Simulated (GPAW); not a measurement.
# Band edges of 6 puckered monolayers below the vacuum level

Where do the band edges of these layers lie against the vacuum, how would they line up in contact, and how far do functional and basis move them?

How it was computed: GPAW 26.7.0 with PAW setups. Cells and atoms relaxed with plane waves and PBE; single points at that geometry with a dipole layer: plane waves (PBE, LDA) and dzp orbitals (PBE). IE and EA are the highest filled and lowest empty Kohn-Sham levels on the mesh below the vacuum level of the upper face; the step is the upper less the lower vacuum level.

Results:

| layer | a (Å) | IE | EA | IE LDA | EA LDA | IE dzp | step |
| --- | --- | --- | --- | --- | --- | --- | --- |
| puckered GeS | 4.426 | 5.09 | 3.33 | 5.31 | 3.68 | 5.10 | 0.00 |
| puckered PAs | 4.700 | 4.87 | 3.95 | 5.07 | 4.23 | 4.78 | 0.00 |
| puckered SnS | 4.318 | 4.69 | 3.15 | 4.95 | 3.51 | 4.67 | 0.00 |
| puckered GeSe | 4.254 | 4.60 | 3.35 | 4.89 | 3.69 | 4.63 | 0.00 |
| puckered SnSe | 4.410 | 4.55 | 3.43 | 4.84 | 3.79 | 4.54 | 0.00 |
| puckered SnTe | 4.625 | 4.39 | 3.13 | 4.69 | 3.46 | 4.35 | 0.00 |

**Answer.** The ionisation energy runs from 5.09 eV (puckered GeS) to 4.39 eV (puckered SnTe), and the gap on the mesh, IE − EA, from 0.92 eV (puckered PAs) to 1.76 eV (puckered GeS). LDA changes IE by +0.20 to +0.30 eV and the gap by −0.13 to −0.03 eV; the orbital basis changes IE by −0.09 to +0.03 eV. By Anderson's rule, puckered GeS beside puckered SnTe has a valence offset of 5.09 − 4.39 = 0.70 eV and a conduction offset of 3.33 − 3.13 = 0.20 eV, a staggered (type II) line-up, though by a margin inside the error of semilocal gaps.

**Limits.** Energies are in eV, PBE unless marked. Semilocal gaps are too small, edges off the mesh are missed, and spin-orbit coupling is left out; stability of the layers wasn't tested. Anderson's rule ignores the charge that moves at a real contact.

Wall times in the study that this comes from, which may hold more runs than are used here (GPAW, 4 atoms), on shared hosts:

| run | level | formula | k-mesh | cutoff | basis | hardware | runs | wall time |
| --- | --- | --- | --- | --- | --- | --- | --- | --- |
| relaxation | PBE | GeS; GeSe; SnTe | 6×6 to 7×7 | 600 eV | – | 1 thread of Arm Neoverse V1 | 3 | 7.4 to 51 min each |
| whole script | PBE | GeS; GeSe; SnTe | 6×6 to 7×7 | various | various | 1 thread of Arm Neoverse V1 | 6 | 24 to 79 s each |
| whole script | LDA | GeS; GeSe; SnTe | 6×6 to 7×7 | 400 eV | – | 1 thread of Arm Neoverse V1 | 3 | 26 to 77 s each |
| relaxation | PBE | AsP; SnS; SnSe | 6×7 to 7×7 | 600 eV | – | 1 thread of Arm Neoverse V2 | 3 | 10 to 40 min each |
| whole script | PBE | AsP; SnS; SnSe | 6×7 to 7×7 | various | various | 1 thread of Arm Neoverse V2 | 6 | 29 to 67 s each |
| whole script | LDA | AsP; SnS; SnSe | 6×7 to 7×7 | 400 eV | – | 1 thread of Arm Neoverse V2 | 3 | 28 to 69 s each |
